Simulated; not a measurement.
# Gaps and decay in InP/GaAs stacks, part 4 of 4

Wanted: band edges and complex bands along the stacking of InP/GaAs. The crystals are InP zinc blende(001) and GaAs zinc blende(001), on a common net of side 4.14 Å (-1.8 % and +1.8 % against typed lattice constants near PBE's). Layer spacings come from each crystal relaxed along the normal on that net, and the joins take bond lengths estimated from both crystals. The stacks are then relaxed. The first steps treat the bulk crystals alone. r2SCAN has lattice constants of its own, so the true strain differs.

r2SCAN DFT, plane waves, PAW files (the session's first sound run).

So far, gap on path (eV): step 3 (band edges, strain -0.0176, crystal InP zinc blende(001)) 1.05; step 5 (band edges, strain 0.0182, crystal GaAs zinc blende(001)) 0.435; step 7 (band edges of the superlattice, atomic layers of each crystal 4×4, k-mesh 6×6×2) 0.770.

## 10. Band edges of the superlattice, atomic layers of each crystal 2×2, k-mesh 6×6×4

Another period, with its own band edges.

Contents of input.yaml:

```yaml
crystal:
  lattice:
    - [4.14, 0.0, 0.0]
    - [0.0, 4.14, 0.0]
    - [0.0, 0.0, 5.6913276692]
  atoms:
    - { symbol: In, position: [0.0, 0.0, -0.0106646516] }
    - { symbol: P, position: [0.5, 0.0, 0.2512056373] }
    - { symbol: Ga, position: [0.5, 0.5, 0.4729013961] }
    - { symbol: As, position: [0.0, 0.5, 0.7100665481] }
kpoints:
  mp_grid: { grid: [6, 6, 4] }
  band_path: { path: [VBM, CBM], npoints: 24 }
scf:
  occupations: { method: fixed }
  max_iter: 120
hamiltonian:
  xc: r2scan
output:
  eigenvalues: true
  write_potential: true
  write_density: true
  volumetric_format: npy
```

Run with:

```sh
dft run input.yaml --threads 4 --pin off --max-ram 10240MiB --backend cpu --events-out ev --progress --plain --runs-dir out
```

Numbers of over 12 decimals in the logs are rounded to 6 here.

The log of the run:

```text
[...]
Crystal: 4 atoms, lattice volume = 97.547 Å³
Basis set: ecut = 500 eV, 2477 PW (Γ), exchange–correlation on 128×128×180 points (64 copies of the dense FFT grid, shifted against one another)
Bands: 28, of which v1, the nominal top of the filled ones, is band 23 counted from 1 (22 counted from 0)
Symmetry: 4 space group operations
[...]
k-points: 48 of 144 (time reversal used)
[...]
SCF iter   1: F=—  HF=-15027.407985 eV  |F-HF|=—  |Δ(HF+E_count)|=         —  Δρ=7.50e-3  dr2=3.46e-2  dr2_τ=1.46e-2  ethr=1.77e-3  ⟨swp⟩=5.2  Hψ=5190  notcnv=0  defer=133
[...]
SCF iter   7: F=-15027.420905 eV  HF=-15027.420905 eV  |F-HF|=4.31e-8  |Δ(HF+E_count)|=   9.71e-7  Δρ=7.84e-6  dr2=7.48e-8  dr2_τ=2.81e-9  ethr=2.17e-10  ⟨swp⟩=8.1  Hψ=7100  notcnv=0
SCF 1 converged in 7 iterations: F = -15027.420905 eV  dr2 = 7.48e-8
[...]
SCF converged after 7 iterations
Free energy (F): -15027.420905 eV
[...]
Internal energy: -15027.420905 eV  (E = F + TS)
E sigma→0 (E₀):  -15027.420905 eV
Fermi energy:    7.137147 eV
[...]
--- Band table (eV; the first three rows and the last of 48) ---
  k-point 0: bands = [... 19 lower, 4.4098, 7.0401, 7.0538, 7.1371, 7.8686, 8.9619, 9.1628, 11.3408, ... 1 higher]
  k-point 1: bands = [... 19 lower, 4.6607, 5.4014, 6.4657, 6.5915, 8.8086, 9.2112, 10.0677, 10.7972, ... 1 higher]
  k-point 2: bands = [... 19 lower, 4.8763, 5.1773, 5.6895, 5.9818, 9.0762, 9.4895, 10.5847, 11.0094, ... 1 higher]
  k-point 47: bands = [... 19 lower, 3.7851, 3.9007, 3.9644, 3.9749, 12.0229, 12.0418, 12.0989, 12.1048, ... 1 higher]
```

The job ended after 26 s (4 threads of Arm Neoverse V1, shared host; peak memory 0.61 GiB).

This step gave:

```yaml
gap_on_the_k_mesh: 0.7314 eV
gap_on_path: 0.7314 eV, by band count; negative where bands overlap
```

Levels at VBM (eV): -6.24, -2.83, -2.73, -0.10, -0.08, 0.00, 0.73, 1.82, 2.03, 4.20, 4.23.

The searched edges give 0.731 eV, as on the mesh.

Between step 7 and this run (4 atoms and atomic layers of each crystal 2×2) the value for the gap on path moves from 0.770 eV to 0.731 eV.

## 11. Minibands and complex bands along the stacking, atomic layers of each crystal 2×2, k-mesh 6×6×4

This step: r2SCAN DFT, plane waves, PAW files; complex bands by layer matching along the plane's normal.

The whole cell is now the period, so open channels are minibands and Im kz is the decay through the stack.

input.yaml, the sections that differ from step 10:

```yaml
kpoints:
  mp_grid: { grid: [6, 6, 4] }
output:
  eigenvalues: true
  transmission:
    leads: [[0, 0]]
    kpoints: [[0.0, 0.0], [0.5, 0.0]]
    e_range: [-1.5, 2.23]
    de: 0.05
# crystal, scf, hamiltonian: as in step 10
```

The log of the run:

```text
[...]
Crystal: 4 atoms, lattice volume = 97.547 Å³
Basis set: ecut = 500 eV, 2477 PW (Γ), exchange–correlation on 128×128×180 points (64 copies of the dense FFT grid, shifted against one another)
Bands: 28, of which v1, the nominal top of the filled ones, is band 23 counted from 1 (22 counted from 0)
Symmetry: 4 space group operations
[...]
k-points: 48 of 144 (time reversal used)
[...]
SCF iter   1: F=—  HF=-15027.407985 eV  |F-HF|=—  |Δ(HF+E_count)|=         —  Δρ=7.50e-3  dr2=3.46e-2  dr2_τ=1.46e-2  ethr=1.77e-3  ⟨swp⟩=5.2  Hψ=5190  notcnv=0  defer=133
[...]
SCF iter   7: F=-15027.420905 eV  HF=-15027.420905 eV  |F-HF|=4.31e-8  |Δ(HF+E_count)|=   9.71e-7  Δρ=7.84e-6  dr2=7.48e-8  dr2_τ=2.81e-9  ethr=2.17e-10  ⟨swp⟩=8.1  Hψ=7100  notcnv=0
SCF 1 converged in 7 iterations: F = -15027.420905 eV  dr2 = 7.48e-8
[...]
transmission: 8 of 16 steps passed
transmission: 16 of 16 steps passed
SCF converged after 7 iterations
Free energy (F): -15027.420905 eV
[...]
Internal energy: -15027.420905 eV  (E = F + TS)
E sigma→0 (E₀):  -15027.420905 eV
Fermi energy:    7.137147 eV
[...]
--- Band table (eV; the first three rows and the last of 48) ---
  k-point 0: bands = [... 19 lower, 4.4098, 7.0401, 7.0538, 7.1371, 7.8686, 8.9619, 9.1628, 11.3408, ... 1 higher]
  k-point 1: bands = [... 19 lower, 4.6607, 5.4014, 6.4657, 6.5915, 8.8086, 9.2112, 10.0677, 10.7972, ... 1 higher]
  k-point 2: bands = [... 19 lower, 4.8763, 5.1773, 5.6895, 5.9818, 9.0762, 9.4895, 10.5847, 11.0094, ... 1 higher]
  k-point 47: bands = [... 19 lower, 3.7851, 3.9007, 3.9644, 3.9749, 12.0229, 12.0418, 12.0989, 12.1048, ... 1 higher]
--- Transmission ---
  basis      : 177 plane waves across, 8 finite elements along
  points     : 2, as listed
[...]
channels       : 0.000000e0 a spin
[...]
slowest decay  : 0.0572 /Å at (0.0000, 0.0000)
```

Elapsed: 20 s, on 4 threads; peak memory 0.91 GiB; 76 s of CPU time.

Numbers from this step:

```
decay constant at the filling level, zone centre          : 0.05717 Å⁻¹
decay constant at the filling level, slowest listed point : 0.0572 Å⁻¹
```

Lower lead, k parallel (0, 0); values up to 1.5 1/Å, a degenerate pair printed once or twice; energies at which all values exceed this have no row. The Im kz of the slowest decaying states by energy, zero at the highest filled level on the SCF mesh:

```tsv
energy (eV)	decay 1 (Å⁻¹)	decay 2 (Å⁻¹)	decay 3 (Å⁻¹)	decay 4 (Å⁻¹)
-1.5000	0.0448	0.145	0.859	1.47
-1.2500	0.0850	0.824	1.46	1.46
-1.0000	0.788	1.44	1.44	-
-0.7500	0.750	1.42	1.42	-
-0.5000	0.711	1.41	1.41	-
-0.2500	0.669	1.39	1.39	-
0.0000	0.00315	0.0343	0.1	0.626
0.2500	0.0561	0.157	0.181	0.579
0.5000	0.0520	0.211	0.226	0.527
0.7500	0.246	0.257	0.471	1.32
1.0000	0.270	0.278	0.406	1.30
1.2500	0.286	0.293	0.327	1.28
1.5000	0.220	0.296	0.302	1.26
1.7500	0.0302	0.302	0.307	1.24
2.0000	0.0312	0.0734	0.303	0.308
```

Lower lead, k parallel (0, 0). Table of Re kz of states that move upwards by energy, zero at the highest filled level on the SCF mesh:

```tsv
energy (eV)	channel 1 (Å⁻¹)	channel 2 (Å⁻¹)	channel 3 (Å⁻¹)
-1.50	-0.243	-	-
-1.40	-0.505	-0.229	-
-1.30	-0.464	-0.215	-
-1.20	-0.431	-0.201	-
-1.10	-0.483	-0.400	-0.187
-1.00	-0.432	-0.371	-0.172
-0.90	-0.393	-0.342	-0.158
-0.80	-0.358	-0.313	-0.144
-0.70	-0.325	-0.284	-0.129
-0.60	-0.293	-0.255	-0.114
-0.50	-0.261	-0.224	-0.0985
-0.40	-0.228	-0.190	-0.0825
-0.30	-0.193	-0.153	-0.0652
-0.20	-0.154	-0.107	-0.0456
-0.10	-0.107	-0.0175	-0.0163
0.00	-	-	-
0.10	-	-	-
0.20	-	-	-
0.30	-	-	-
0.40	-	-	-
0.50	-	-	-
0.60	-	-	-
0.70	-	-	-
0.80	0.0355	-	-
0.90	0.0593	-	-
1.00	0.0793	-	-
1.10	0.0982	-	-
1.20	0.117	-	-
1.30	0.136	-	-
1.40	0.157	-	-
1.50	0.181	-	-
1.60	0.218	-	-
1.70	0.307	-	-
1.80	-0.0510	0.189	0.398
1.90	0.227	0.483	-
2.00	0.255	-	-
2.10	0.0602	0.284	-
2.20	0.0990	0.315	-
```

Lower lead, k parallel (0.5, 0); values up to 1.5 1/Å, a degenerate pair printed once or twice; energies at which all values exceed this have no row. Im kz of the slowest decaying states against energy, zero at the highest filled level on the SCF mesh:

```tsv
energy (eV)	decay 1 (Å⁻¹)	decay 2 (Å⁻¹)	decay 3 (Å⁻¹)	decay 4 (Å⁻¹)
-1.400	0.584	0.649	0.992	1.19
-1.200	0.510	0.694	0.968	1.16
-1.000	0.0454	0.405	0.723	0.944
-0.800	0.0833	0.105	0.179	0.741
-0.600	0.119	0.135	0.146	0.752
-0.400	0.141	0.153	0.353	0.759
-0.200	0.156	0.164	0.429	0.762
0.000	0.166	0.169	0.472	0.763
0.200	0.169	0.172	0.500	0.760
0.400	0.162	0.174	0.518	0.756
0.600	0.149	0.172	0.529	0.737
0.800	0.125	0.167	0.536	0.707
1.000	0.0807	0.157	0.539	0.676
1.200	0.142	0.539	0.644	0.723
1.400	0.119	0.537	0.610	0.711
1.600	0.0835	0.532	0.572	0.698
1.800	0.525	0.531	0.684	0.748
2.000	0.481	0.517	0.668	0.718
2.200	0.0922	0.415	0.506	0.651
```

Lower lead, k parallel (0.5, 0). Table of Re kz of states that move upwards by energy, zero at the highest filled level on the SCF mesh:

```tsv
energy (eV)	channel 1 (Å⁻¹)	channel 2 (Å⁻¹)
-1.50	0.380	0.381
-1.40	0.400	0.404
-1.30	0.421	0.429
-1.20	0.444	0.458
-1.10	0.472	0.496
-1.00	0.512	-
-0.90	-	-
-0.80	-	-
-0.70	0.270	-
-0.60	-	-
-0.50	-	-
-0.40	-	-
-0.30	-	-
-0.20	-	-
-0.10	-	-
0.00	-	-
0.10	-	-
0.20	-	-
0.30	-	-
0.40	-	-
0.50	-	-
0.60	-	-
0.70	-	-
0.80	-	-
0.90	-	-
1.00	-	-
1.10	-	-
1.20	-0.477	-
1.30	-0.438	-
1.40	-0.405	-
1.50	-0.374	-
1.60	-0.344	-
1.70	-0.312	-
1.80	-0.511	-0.279
1.90	-0.471	-0.241
2.00	-0.443	-0.195
2.10	-0.420	-0.128
2.20	-0.398	-
```

At the listed wavevectors the last open channel is at -0.05 eV and the next at +0.75 eV on the grid. At +0.35 eV, the grid energy nearest the filling level (the middle of the gap on the SCF mesh), the slowest state at the listed wavevectors decays with κ = 0.0572 Å⁻¹, its amplitude falling by e over 17 Å.

## 12. Relaxation, stack InP 4 / GaAs 2, atomic layers of each crystal 4×2

This step: r2SCAN DFT, plane waves, PAW files.

System of this step: InP (4) / GaAs (2). The cell holds 6 atoms: 2 In, 2 P, 1 Ga and 1 As. Cell: a = 4.140 Å, b = 4.140 Å, c = 9.152 Å, α = 76.9°, β = 76.9°, γ = 90.0°. Regions: 0: InP, 4 atoms (2 In and 2 P); 1: GaAs, 2 atoms (1 Ga and 1 As). The structure's axis is c.

The stack is relaxed at a fixed cell, since the spacings at the joins were only estimated. The total length stays as laid.

Contents of input.yaml:

```yaml
crystal:
  lattice:
    - [4.14, 0.0, 0.0]
    - [0.0, 4.14, 0.0]
    - [2.07, 2.07, 8.6716311964]
  atoms:
    - { symbol: In, position: [0.0, 0.0, 0.0] }
    - { symbol: P, position: [0.4140789241, -0.0859210759, 0.1718421517] }
    - { symbol: In, position: [0.3281578483, 0.3281578483, 0.3436843034] }
    - { symbol: P, position: [-0.2577632276, 0.2422367724, 0.5155264551] }
    - { symbol: Ga, position: [-0.3228300423, -0.3228300423, 0.6456600847] }
    - { symbol: As, position: [0.0979311874, -0.4020688126, 0.8041376253] }
kpoints:
  mp_grid: { grid: [6, 6, 4] }
scf:
  occupations: { method: fixed }
  max_iter: 120
hamiltonian:
  xc: r2scan
output:
  eigenvalues: false
  forces: true
relax:
  f_tol: 0.02
  max_steps: 40
```

The log of the run:

```text
[...]
F+E_penalty+E_count = -21399.15528047 eV   max|allowed force component| = 9.263e-3 eV/Å
  atoms:
    - { symbol: In, position: [0.00192455, 0.00192479, -0.00384954] }
    - { symbol: P, position: [0.416449, -0.083552, 0.167102] }
    - { symbol: In, position: [0.330861, 0.330859, 0.338279] }
    - { symbol: P, position: [-0.255285, 0.244715, 0.510573] }
    - { symbol: Ga, position: [-0.328155, -0.328154, 0.656309] }
    - { symbol: As, position: [0.093780, -0.406218, 0.812438] }
[...]
[key lines of the parts left out:]
SCF converged after 2 iterations
Free energy (F): -21399.155280 eV
Fermi energy:    6.997238 eV
```

The job ended after 79 s (4 threads; peak memory 0.98 GiB).

The steps of the relaxation:

```tsv
step	energy less that of the first step (eV)	largest force component (eV/Å)
1	0.0000	0.9644
2	-0.0244	0.9020
3	-0.0924	0.1919
4	-0.0943	0.0821
5	-0.0948	0.0093
6	-0.0948	0.0093
```

The atoms that moved most (Å):

```tsv
atom	dx	dy	dz	length
Ga5	0.000	0.000	0.092	0.092
As6	0.000	0.000	0.072	0.072
In3	0.000	0.000	-0.047	0.047
P4	0.000	0.000	-0.043	0.043
P2	0.000	0.000	-0.041	0.041
In1	0.000	0.000	-0.033	0.033
```

Final coordinates:

```xyz
6
Lattice="4.1400 0.0000 0.0000 0.0000 4.1400 0.0000 2.0700 2.0700 8.6716" Properties=species:S:1:pos:R:3 pbc="T T T"
In    0.0000    0.0000   -0.0334
P     2.0700    0.0000    1.4490
In    2.0700    2.0700    2.9334
P     0.0000    2.0700    4.4275
Ga    0.0000    0.0000    5.6913
As    2.0700    0.0000    7.0452
```

The largest force component on a free atom ends at 0.0093 eV/Å.

## 13. Band edges of the superlattice, atomic layers of each crystal 4×2, k-mesh 6×6×4

Another period, with its own band edges.

Contents of input.yaml:

```yaml
crystal:
  lattice:
    - [4.14, 0.0, 0.0]
    - [0.0, 4.14, 0.0]
    - [2.07, 2.07, 8.6716311964]
  atoms:
    - { symbol: In, position: [0.0019245514, 0.0019247913, -0.0038495401] }
    - { symbol: P, position: [0.4164485822, -0.0835524239, 0.1671017897] }
    - { symbol: In, position: [0.3308613122, 0.3308592101, 0.3382790175] }
    - { symbol: P, position: [-0.2552854745, 0.2447151108, 0.5105726268] }
    - { symbol: Ga, position: [-0.3281547004, -0.3281535785, 0.6563089517] }
    - { symbol: As, position: [0.0937804189, -0.4062184199, 0.8124377745] }
kpoints:
  mp_grid: { grid: [6, 6, 4] }
  band_path: { path: [VBM, CBM], npoints: 24 }
scf:
  occupations: { method: fixed }
  max_iter: 120
hamiltonian:
  xc: r2scan
output:
  eigenvalues: true
  write_potential: true
  write_density: true
  volumetric_format: npy
```

The log of the run:

```text
Warning: the atoms were moved onto the symmetric positions of the space group found under crystal.symmetry.tolerance 1.0e-5 (fractional; no operation is sought that the atoms, as they stand in a round, miss by more than twice it, and no atom is moved by as much as it), and the run uses the moved positions. Before a round's move an operation carried an atom to 1.37e-5 Å from where it should land, the largest such dist [...]
[...]
--- Band table (eV; the first three rows and the last of 76) ---
  k-point 0: bands = [... 28 lower, 5.1228, 6.9085, 6.9157, 6.9972, 7.8070, 8.9321, 9.0610, 9.8052, ... 3 higher]
  k-point 1: bands = [... 28 lower, 5.4019, 5.9454, 6.6460, 6.7460, 8.5045, 8.9923, 9.2202, 9.7499, ... 3 higher]
  k-point 2: bands = [... 28 lower, 5.7574, 5.8818, 6.1728, 6.3893, 8.7161, 8.9006, 9.7963, 10.1444, ... 3 higher]
  k-point 75: bands = [... 28 lower, 3.9951, 4.0212, 4.5111, 4.5423, 8.8869, 9.3154, 10.5318, 10.6599, ... 3 higher]
[key lines of the parts left out:]
SCF converged after 8 iterations
Free energy (F): -21399.155280 eV
Fermi energy:    6.997223 eV
```

Run time: 1.8 min. Hardware: 4 threads; peak memory 0.97 GiB; 7.2 min of CPU time.

The searched edges give 0.810 eV, as on the mesh.

Between step 7 and this run (6 atoms and atomic layers of each crystal 4×2) the value for the gap on path moves from 0.770 eV to 0.810 eV.

## 14. Minibands and complex bands along the stacking, atomic layers of each crystal 4×2, k-mesh 6×6×4

This step: r2SCAN DFT, plane waves, PAW files; complex bands by layer matching along the plane's normal.

The whole cell is now the period, so open channels are minibands and Im kz is the decay through the stack.

Changes to input.yaml since step 13:

```diff
@@ -14,3 +14,2 @@
   mp_grid: { grid: [6, 6, 4] }
-  band_path: { path: [VBM, CBM], npoints: 24 }
 scf:
@@ -22,4 +21,6 @@
   eigenvalues: true
-  write_potential: true
-  write_density: true
-  volumetric_format: npy
+  transmission:
+    leads: [[0, 0]]
+    kpoints: [[0.0, 0.0], [0.5, 0.0]]
+    e_range: [-1.5, 2.31]
+    de: 0.05
```

The log of the run:

```text
[...]
Crystal: 6 atoms, lattice volume = 148.628 Å³
Basis set: ecut = 500 eV, 3775 PW (Γ), exchange–correlation on 128×128×288 points (64 copies of the dense FFT grid, shifted against one another)
Bands: 39, of which v1, the nominal top of the filled ones, is band 32 counted from 1 (31 counted from 0)
Symmetry: 1 space group operations
k-points: 76 of 144 (time reversal used)
[...]
k-point 2: bands = [... 28 lower, 5.7574, 5.8818, 6.1728, 6.3893, 8.7161, 8.9006, 9.7963, 10.1444, ... 3 higher]
  k-point 75: bands = [... 28 lower, 3.9951, 4.0212, 4.5111, 4.5423, 8.8869, 9.3154, 10.5318, 10.6599, ... 3 higher]
--- Transmission ---
  basis      : 177 plane waves across, 12 finite elements along
  points     : 2, as listed
[...]
channels       : 0.000000e0 a spin
[...]
slowest decay  : 0.0619 /Å at (0.0000, 0.0000)
[key lines of the parts left out:]
SCF converged after 8 iterations
Free energy (F): -21399.155280 eV
Fermi energy:    6.997223 eV
```

It took 35 s on 4 threads; peak memory 1.1 GiB; 2.3 min of CPU time.

At the listed wavevectors the last open channel is at -0.05 eV and the next at +0.85 eV on the grid. At +0.40 eV, the grid energy nearest the filling level (the middle of the gap on the SCF mesh), the slowest state at the listed wavevectors decays with κ = 0.0619 Å⁻¹, its amplitude falling by e over 16 Å.

## 15. The same cell, other settings

This step: r2SCAN DFT, plane waves, PAW files; complex bands by layer matching along the plane's normal; changed: kpoints.mp_grid.grid = [5, 5, 3], basis.ecutwfc = "33.1 Ry", scf.eigensolver.kind = "davidson", basis.precision = "f64".

This run repeats an earlier one, its twin (the minibands run), with four settings changed (kpoints.mp_grid.grid, scf.eigensolver.kind, basis.ecutwfc, basis.precision; files written aside). It is meant to test how the run responds to these settings.

Changes to input.yaml since step 14:

```diff
@@ -13,3 +13,3 @@
 kpoints:
-  mp_grid: { grid: [6, 6, 4] }
+  mp_grid: { grid: [5, 5, 3] }
 scf:
@@ -17,2 +17,3 @@
   max_iter: 120
+  eigensolver: { kind: davidson }
 hamiltonian:
@@ -26 +27,4 @@
     de: 0.05
+basis:
+  ecutwfc: "33.1 Ry"
+  precision: f64
```

The log of the run:

```text
[...]
Warning: basis.ecutwfc = 450.348442 eV is below the records' recommended 500 eV, and the density's cutoff is lower with it unless basis.ecutrho_ratio is high enough to keep the records' density cutoff: compare with a run at a higher cutoff
[...]
davidson cushion auto → on  (no smearing: the cushion is to keep the highest requested band from converging to the state above it; pin scf.eigensolver.cushion to override)
Crystal: 6 atoms, lattice volume = 148.628 Å³
Basis set: ecut = 450.348442 eV, 3223 PW (Γ), exchange–correlation on 120×120×256 points (64 copies of the dense FFT grid, shifted against one another)
Bands: 39, of which v1, the nominal top of the filled ones, is band 32 counted from 1 (31 counted from 0)
Symmetry: 1 space group operations
k-points: 38 of 75 (time reversal used)
[...]
SCF iter   1: F=—  HF=-21399.102173 eV  |F-HF|=—  |Δ(HF+E_count)|=         —  Δρ=7.04e-3  dr2=5.02e-2  dr2_τ=2.45e-2  ethr=1.77e-3  ⟨swp⟩=10.6  Hψ=7305  notcnv=0
[...]
SCF iter   7: F=-21399.127898 eV  HF=-21399.127898 eV  |F-HF|=3.26e-9  |Δ(HF+E_count)|=   3.25e-7  Δρ=6.28e-6  dr2=7.76e-8  dr2_τ=3.75e-9  ethr=1.57e-9  ⟨swp⟩=3.3  Hψ=4304  notcnv=0  defer=1
SCF 1 converged in 7 iterations: F = -21399.127898 eV  dr2 = 7.76e-8
[...]
transmission: 12 of 24 steps passed
transmission: 24 of 24 steps passed
SCF converged after 7 iterations
Free energy (F): -21399.127898 eV
[...]
Internal energy: -21399.127898 eV  (E = F + TS)
E sigma→0 (E₀):  -21399.127898 eV
Fermi energy:    7.000433 eV
[...]
--- Band table (eV; the first three rows and the last of 38) ---
  k-point 0: bands = [... 28 lower, 5.1247, 6.9114, 6.9188, 7.0004, 7.8093, 8.9344, 9.0633, 9.8069, ... 3 higher]
  k-point 1: bands = [... 28 lower, 5.5580, 5.5785, 6.4738, 6.5963, 8.6296, 8.9845, 9.4277, 9.8760, ... 3 higher]
  k-point 2: bands = [... 28 lower, 5.0343, 5.2834, 6.2807, 6.7145, 9.0581, 9.4994, 9.8738, 10.7950, ... 3 higher]
  k-point 37: bands = [... 28 lower, 4.6666, 4.9928, 5.4452, 5.5981, 9.8238, 10.0442, 10.8652, 11.2980, ... 3 higher]
--- Transmission ---
  basis      : 161 plane waves across, 12 finite elements along
  points     : 2, as listed
[...]
channels       : 0.000000e0 a spin
[...]
slowest decay  : 0.0619 /Å at (0.0000, 0.0000)
```

Run time: 27 s. Hardware: 4 threads; peak memory 1 GiB; 1.8 min of CPU time.

This number moved little. The least decay constant is 0.0619 Å⁻¹ against 0.0619 Å⁻¹ in the twin: no change within 1 %, at 0.77 times the CPU time.

Side by side:

```tsv
quantity	this run	sound run	difference
free energy (eV)	-21399.13	-21399.16	0.0274
Fermi energy (eV)	7.0004	6.9972	0.00321
gap on the k-mesh (eV)	0.80883	0.80975	-9.2e-4
decay constant at the filling level, zone centre (Å⁻¹)	0.06189	0.06194	-5.0e-5
```

## 16. Results

```yaml
gap_4_4_layers: 0.770 eV
gap_2_2_layers: 0.731 eV
gap_4_2_layers: 0.810 eV
least_decay_at_plus_0p40_ev_listed_points_4_4_layers: 0.053 Å⁻¹
least_decay_at_plus_0p35_ev_listed_points_2_2_layers: 0.0572 Å⁻¹
least_decay_at_plus_0p40_ev_listed_points_4_2_layers: 0.0619 Å⁻¹
```

The gap is smallest for 2+2 layers and largest for 4+2, a spread of 0.078 eV (0.731 to 0.810 eV). Only the first crystal's layer differs between these two. Thickening the first crystal alone, from 2 to 4 planes, takes the gap from 0.731 to 0.810 eV. r2SCAN still narrows gaps, if less than LDA and GGA do.

[Logs are printed without paths, hosts, clocks, repeated set-up lines and the standing remarks that a program may print on its own settings, such as how far it seeks lower states.]

[Hosts, paths, dates, database ids (printed as entryN), source tags and the programs' standing remarks are cut or masked in the printed files.]
